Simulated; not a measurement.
# Si(111) with SH on 25 % of the top atoms and H on the rest: bands and core levels, part 2 of 3

What would XPS and angle-resolved spectra of Si(111) with SH on 25 % of the top atoms and H on the rest look like?

DFT, PBE, plane-wave PAW, default files, scalar-relativistic.

So far: Starting point; Layer-resolved bands, DOS and potential.

**2. Layer-resolved bands, DOS and potential (continued)**

Peaks of A(k,E) at the labelled points: for each region the eleven nearest the zero at most, each over 6 % of that point's highest, less those above the energy where the solved bands run out; weight and spread sum the levels within three half widths or 0.3 eV, so near peaks share levels. Peaks of the spectral function, the first 40 of 113 rows:

```tsv
point	weight on	E (eV)	A (1/eV)	weight near the peak	rms spread of levels (eV)
K	total	-6.59	3.195	2.024	0.037
K	total	-5.77	0.52	0.135	0.022
K	total	-5.03	0.678	0.196	0.042
K	total	-3.93	3.944	3.971	0.278
K	total	-3.05	2.133	2.246	0.382
K	total	-2.31	3.046	2.084	0.118
K	total	-1.41	0.533	0.264	0.193
K	total	2.53	3.778	2.949	0.14
K	total	4.47	3.013	2.832	0.239
K	top	-6.61	0.498	0.313	0.052
K	top	-5.75	0.245	0.113	0.023
K	top	-5.05	0.305	0.145	0.046
K	top	-3.93	0.885	0.853	0.256
K	top	-3.05	0.514	0.639	0.402
K	top	-2.33	0.553	0.418	0.168
K	top	-1.37	0.27	0.202	0.192
K	top	2.55	0.693	0.528	0.138
K	top	4.45	0.834	0.819	0.256
K	middle	-6.59	1.902	1.215	0.037
K	middle	-4.35	1.349	1.345	0.216
K	middle	-3.95	1.41	1.6	0.285
K	middle	-3.03	1.004	0.697	0.306
K	middle	-2.29	1.868	1.277	0.102
K	middle	2.53	2.155	1.744	0.144
K	middle	4.47	1.111	1.014	0.23
K	bottom	-6.57	0.802	0.494	0.009
K	bottom	-3.91	1.665	1.514	0.237
K	bottom	-3.05	0.618	0.758	0.338
K	bottom	-2.29	0.626	0.388	0.092
K	bottom	2.55	0.93	0.676	0.122
K	bottom	4.49	1.073	1.015	0.24
Γ	total	-5.53	1.267	1.109	0.212
Γ	total	-5.13	1.014	1.109	0.212
Γ	total	-3.39	1.517	1.067	0.124
Γ	total	-0.85	4.371	5.001	0.297
Γ	total	-0.45	4.447	5.919	0.346
Γ	total	-0.03	4.024	3.95	0.219
Γ	total	1.87	2.475	2.049	0.178
Γ	total	2.17	2.763	3.028	0.295
Γ	total	2.55	2.799	3.958	0.389
```

The DOS has structure finer than the step of the table below, so its rows give means over 0.5 eV, whole bins alone (the curve runs from -15.5 to 4.62 eV). Peaks (eV: height): total -6.58: 28.7, -2.28: 23.8, 3.52: 27.5, 4.32: 42.7; Si 3p -2.88: 17.3, -2.28: 21.2, -1.68: 20.9, 4.22: 21.2; Si 3s -10.58: 8.41, -9.48: 8.70, -8.98: 12.1, -6.58: 11.7; H 1s -6.48: 2.27, -5.58: 2.23, -3.98: 3.06, 3.42: 1.97; S 3p -5.08: 1.21, -3.48: 1.53, -1.88: 1.36, -1.38: 2.23.

Table of DOS by E, zero at the valence-band maximum; means over each step; values in states/eV/cell:

```tsv
E (eV)	total	Si 3p	Si 3s	H 1s	S 3p	S 3s
-14.5	0	0	0	0	0	0
-14.0	0.369	0.0293	0.0286	0.0548	0.00747	0.246
-13.5	3.63	0.288	0.281	0.539	0.0734	2.42
-13.0	7.7e-4	6.1e-5	6.0e-5	1.1e-4	1.6e-5	5.1e-4
-12.5	0	0	0	0	0	0
-12.0	0.0129	6.7e-4	0.0118	3.0e-4	1.4e-5	5.9e-5
-11.5	1.52	0.187	1.29	0.0317	0.00156	0.00554
-11.0	2.42	0.391	1.93	0.0672	0.00355	0.0104
-10.5	6.90	1.59	5.02	0.209	0.0120	0.0242
-10.0	5.83	1.43	4.05	0.271	0.0172	0.0212
-9.5	10.0	2.67	6.93	0.293	0.0237	0.0223
-9.0	11.4	3.12	7.51	0.620	0.0603	0.0314
-8.5	5.48	1.63	3.45	0.318	0.0331	0.00911
-8.0	5.16	1.44	3.03	0.555	0.0749	0.0149
-7.5	5.47	1.91	2.91	0.519	0.0822	0.00546
-7.0	3.12	1.23	1.50	0.293	0.0618	0.00217
-6.5	16.4	7.88	6.59	1.35	0.325	0.00920
-6.0	8.06	3.76	3.06	0.723	0.392	0.0248
-5.5	6.30	2.30	1.67	1.34	0.779	0.0859
-5.0	5.96	2.55	1.37	0.884	0.821	0.237
-4.5	3.43	2.18	0.681	0.434	0.0807	0.0150
-4.0	16.1	12.1	0.801	2.53	0.431	0.0459
-3.5	17.4	12.4	1.54	2.04	1.09	0.0989
-3.0	16.5	14.1	0.545	0.996	0.692	0.0361
-2.5	18.2	15.6	0.830	0.788	0.729	0.0174
-2.0	17.4	15.4	0.610	0.364	0.877	0.00950
-1.5	17.0	14.3	0.492	0.630	1.30	0.00664
-1.0	11.0	9.36	0.136	0.389	0.960	0.00213
-0.5	3.67	3.52	0.00164	0.00254	0.0616	6.2e-4
0.0	1.11	1.06	3.5e-4	6.9e-4	0.00846	1.7e-4
0.5	0.00597	0.00552	1.3e-4	5.8e-6	3.9e-5	0
1.0	2.45	1.37	0.680	0.0387	0.0107	0.00262
1.5	3.78	2.05	1.02	0.0845	0.0411	0.00750
2.0	14.1	7.59	3.71	0.486	0.172	0.0315
2.5	15.9	8.72	3.61	0.621	0.196	0.0466
3.0	18.1	10.1	3.46	0.726	0.205	0.0505
3.5	23.2	14.1	2.60	1.57	0.267	0.0603
4.0	22.8	11.5	2.51	1.39	0.451	0.0607
```

Sums over each group's atoms; a table of it gives point samples, which can step over narrow peaks. The DOS of the group by E, zero at the valence-band maximum; 7 of 14 lines; values in states/eV:

```tsv
E (eV)	other layers: Si 3p	layer 2: Si 3p	middle: Si 3p	layer 3: Si 3p	layer 1: Si 3p	other layers: Si 3s	layer 3: Si 3s
-15	0	0	0	0	0	0	0
-14	0	0.00136	1.9e-5	7.3e-5	0.00653	0	3.5e-5
-13	0	0	0	0	0	0	0
-12	4.9e-5	2.3e-5	0	3.6e-6	3.9e-5	5.5e-4	5.3e-4
-11	0.0461	0.0200	0.0477	0.0447	0.0265	0.342	0.166
-10	0.508	0.278	0.196	0.193	0.235	1.78	0.273
-9	1.43	0.792	0.582	0.564	0.672	3.86	1.03
-8	0.518	0.284	0.0702	0.0973	0.0246	1.12	0.150
-7	0.0982	0.0603	0.0674	0.0524	0.0468	0.119	0.0766
-6	1.19	0.385	1.04	1.06	0.789	1.11	0.727
-5	0.577	0.483	0.508	0.714	0.715	0.287	0.313
-4	8.14	2.52	1.02	1.00	2.91	0.228	0.214
-3	5.24	2.49	2.13	2.06	2.33	0.199	0.0652
-2	4.69	2.33	2.43	2.33	1.86	0.181	0.0797
-1	3.37	2.10	1.49	1.47	1.68	0.0290	0.00994
0	0.449	0.148	0.287	0.293	0.259	4.1e-5	1.2e-4
1	0.223	0.112	0.259	0.247	0.140	0.121	0.131
2	2.82	1.48	1.61	1.51	1.41	1.22	0.782
3	2.85	1.52	2.29	2.26	1.56	1.15	0.855
4	2.95	1.42	1.48	1.37	1.36	0.872	0.263
```

This run's widths, added to any smearing of the DOS itself: Gaussian 0.1 eV, Lorentzian 0.05 eV. Table of intensity by binding energy, zero at the valence-band maximum; values in % of the maximum within 13 eV:

```tsv
binding energy (eV)	21.2 eV	150 eV	1486.7 eV	5950 eV	8047.8 eV
-1	0.182	0.262	0.101	0.0562	0.0524
0	1.92	5.68	1.59	0.408	0.311
1	32.9	52.7	14.2	3.97	3.13
2	40.1	70.0	22.5	9.28	8.18
3	48.9	66.1	21.8	9.66	8.64
4	79.0	61.9	22.9	11.8	10.9
5	51.0	43.5	27.1	23.4	23.0
6	40.2	45.0	40.9	39.4	39.1
7	5.10	5.93	6.39	6.43	6.40
8	15.1	16.2	21.5	22.7	22.7
9	36.3	64.6	88.3	93.4	93.4
10	13.5	25.9	36.6	38.9	39.0
11	2.71	6.86	10.8	11.7	11.7
12	-	0.424	0.574	0.611	0.612
13	-	0.820	0.898	0.943	0.945
14	-	2.14	2.29	2.41	2.42
15	-	0.173	0.186	0.193	0.193
```

Maxima picked by a test of local sharpness, so broad peaks and shoulders can be missing; peaks within 0.45 eV of a curve's cut are left out. Valence peaks, by row, the first 40 of 70 rows:

```tsv
photon energy (eV)	binding energy (eV)	height (% of the maximum within 13 eV)	main shell	its share (%)
21.2	9.701	25.07	H 1s	45.32
21.2	8.951	38.9	H 1s	49.06
21.2	8.251	35.57	H 1s	59.33
21.2	7.351	36.64	H 1s	61.5
21.2	6.551	77.68	H 1s	56.8
21.2	5.901	52.59	H 1s	54.83
21.2	5.551	79.47	H 1s	65.47
21.2	5.101	58.81	H 1s	55.67
21.2	3.601	100	H 1s	65.44
21.2	2.801	71.2	H 1s	56.86
21.2	2.351	47.62	Si 3p	36.9
21.2	1.901	49.36	S 3p	47.65
21.2	1.701	45.5	Si 3p	36.75
21.2	1.301	72.57	S 3p	54.2
150	13.6	97.05	S 3s	88.1
150	9.651	49.7	Si 3s	76.08
150	9.551	50.15	Si 3s	75.35
150	8.951	69.26	Si 3s	73.42
150	8.251	47.68	Si 3s	69.66
150	6.551	100	Si 3s	47.72
150	5.901	58.66	Si 3s	42.03
150	4.001	63.73	Si 3p	79.01
150	3.501	84.55	Si 3p	56.81
150	2.851	76.36	Si 3p	75.58
150	2.301	86.48	Si 3p	78.73
150	1.901	81.56	Si 3p	70.01
150	1.701	79.59	Si 3p	80.65
150	1.301	79.7	Si 3p	52.72
1487	13.6	103.8	S 3s	93.42
1487	11.2	33.06	Si 3s	96.77
1487	10.6	62.26	Si 3s	95.36
1487	9.551	72.6	Si 3s	94.85
1487	8.951	94.5	Si 3s	94.26
1487	8.251	62.22	Si 3s	93.32
1487	7.351	52.61	Si 3s	91.7
1487	6.551	100	Si 3s	86.29
1487	5.901	53.84	Si 3s	83.09
1487	5.551	30.47	Si 3s	67.79
1487	5.101	28.85	Si 3s	52.21
1487	3.501	38.38	Si 3s	46.54
```

From the valence-band maximum. Planar mean, electrostatic potential against z:

```tsv
z (Å)	planar mean, electrostatic potential (eV)
0.0	4.80
0.5	4.75
1.0	4.70
1.5	4.67
2.0	4.67
2.5	4.67
3.0	4.67
3.5	4.67
4.0	4.67
4.5	4.67
5.0	4.67
5.5	4.64
6.0	4.53
6.5	4.04
7.0	2.15
7.5	1.83
8.0	-4.03
8.5	-9.73
9.0	-11.0
9.5	-6.82
10.0	-0.00904
10.5	2.03
11.0	-1.93
11.5	-8.46
12.0	-11.2
12.5	-8.51
13.0	-2.04
13.5	1.99
14.0	0.118
14.5	-6.74
15.0	-11.0
15.5	-9.87
16.0	-4.14
16.5	1.81
17.0	1.87
17.5	2.10
18.0	2.36
18.5	4.09
19.0	4.77
19.5	4.90
20.0	4.92
20.5	4.93
21.0	4.93
21.5	4.93
22.0	4.93
22.5	4.93
23.0	4.93
23.5	4.93
24.0	4.89
24.5	4.84
```

The intensity has structure finer than the step of the table below, so its rows give means over 1 eV, whole bins alone (the curve runs from -15.5 to 1.42 eV). Peaks (eV: height): S K-beta -5.4: 63.5, -1.4: 99.9; S K-beta, E along x -5.3: 121, -1.4: 63.5; S K-beta, E along y -1.4: 205; S K-beta, E along z -3.5: 135; S L2,3 -13.6: 98.8.

Shapes are the site's partial DOS without matrix elements, which overweights lines from ligand s bands. The intensity by emission energy less the core level's binding energy, zero at the valence-band maximum; means over each step; 7 of 10 lines; values in % of the unpolarised maximum:

```tsv
emission energy less the core level's binding energy (eV)	S K-beta	S K-beta, E along x	S K-beta, E along y	S K-beta, E along z	S L2,3	Si K-beta	Si K-beta, E along x
-14	2.41	3.58	1.30	2.36	40.7	1.04	0.626
-13	1.96	2.79	1.12	1.98	21.2	1.08	0.809
-12	1.01	1.09	0.695	1.25	0.323	1.54	1.54
-11	1.64	1.42	0.891	2.62	0.729	5.64	5.92
-10	3.17	2.33	1.30	5.86	1.10	12.5	13.4
-9	5.72	3.98	1.97	11.2	1.05	16.5	18.6
-8	9.03	7.24	3.15	16.7	0.563	13.5	15.4
-7	18.7	21.6	7.88	26.7	0.305	23.4	22.2
-6	45.4	74.4	23.8	38.0	1.85	29.0	26.6
-5	55.1	99.7	34.0	31.5	6.43	24.8	22.1
-4	55.1	45.7	33.3	86.3	2.51	62.9	56.7
-3	75.1	45.9	71.0	109	2.26	89.8	86.8
-2	84.1	53.5	154	44.4	0.546	97.0	100
-1	72.1	46.2	150	20.3	0.139	59.0	64.0
0	14.0	9.37	27.8	4.71	0.0243	17.0	21.7
```

Window up to 4.6 eV. Shell moments, by row:

```tsv
element	shell	occupied states an atom	centre of occupied part (eV)	rms width of occupied part (eV)	centre up to the window's top (eV)	rms width up to the window's top (eV)
S	3s	1.7	-11.85	3.504	-10.6	5.358
S	3p	4.503	-3.493	2.168	-2.414	3.224
H	1s	1.016	-5.336	2.776	-2.911	4.615
Si	3s	1.172	-7.955	2.337	-4.967	5.302
Si	3p	2.759	-3.686	2.509	-1.252	3.946
```

Recipe: projected DOS times atomic cross section and asymmetry factor (linear light, 0° from the polarisation), occupied states only, Fermi edge at 300 K, a Lorentzian width of 0.05 eV growing by 0 eV per eV of binding energy, and a resolution of 0.1 eV. Each atom is damped by exp[−depth/(λ cos θ)], θ = 30° from the normal, λ from the universal curve. Curves are cut 10 eV under the photon energy, above any shell that the free atom's threshold puts out of reach, or at the lower edge of the window: 11.2 eV at 21.2 eV, 15.5 eV at 150 eV, 15.5 eV at 1486.7 eV, 15.5 eV at 5950 eV and 15.5 eV at 8047.8 eV. Matrix elements of the solid and inelastic losses aren't modelled, nor non-dipole terms, which matter above 3 keV.

How the area divides among the shells (%):

```tsv
shell	21.2 eV	150 eV	1486.7 eV	5950 eV	8047.8 eV
S 3s	0.0	6.6	10.1	12.0	12.2
S 3p	23.7	16.0	4.9	1.2	0.8
H 1s	49.9	1.5	0.1	0.0	0.0
Si 3s	10.1	28.1	67.5	82.6	83.9
Si 3p	16.4	47.8	17.4	4.2	3.0
```

Regions along c: top from 15.2 to 21.9 Å, middle from 9.8 to 15.2 Å, bottom from 3.0 to 9.8 Å.

The largest force component on a free atom is 0.010 eV/Å, so the atoms are at rest for these settings too.

Cost of the run (SCF, states at listed k-points and DOS, PBE, Si24H8S, 33 atoms, k-mesh 3×3×1, cutoff 420 eV): 5.3 min of wall time on 4 threads of Arm Neoverse V1, shared host.

[end of part 2 of 3]

[Logs are printed without paths, hosts, clocks, repeated set-up lines and the standing remarks that a program may print on its own settings, such as how far it seeks lower states.]

[Hosts, paths, dates, database ids (printed as entryN), source tags and the programs' standing remarks are cut or masked in the printed files.]

[Maps of the electrostatic potential energy from the program leave out the sawtooth potential of an applied field or a dipole correction, so their vacuum need not be flat; work functions include it.]
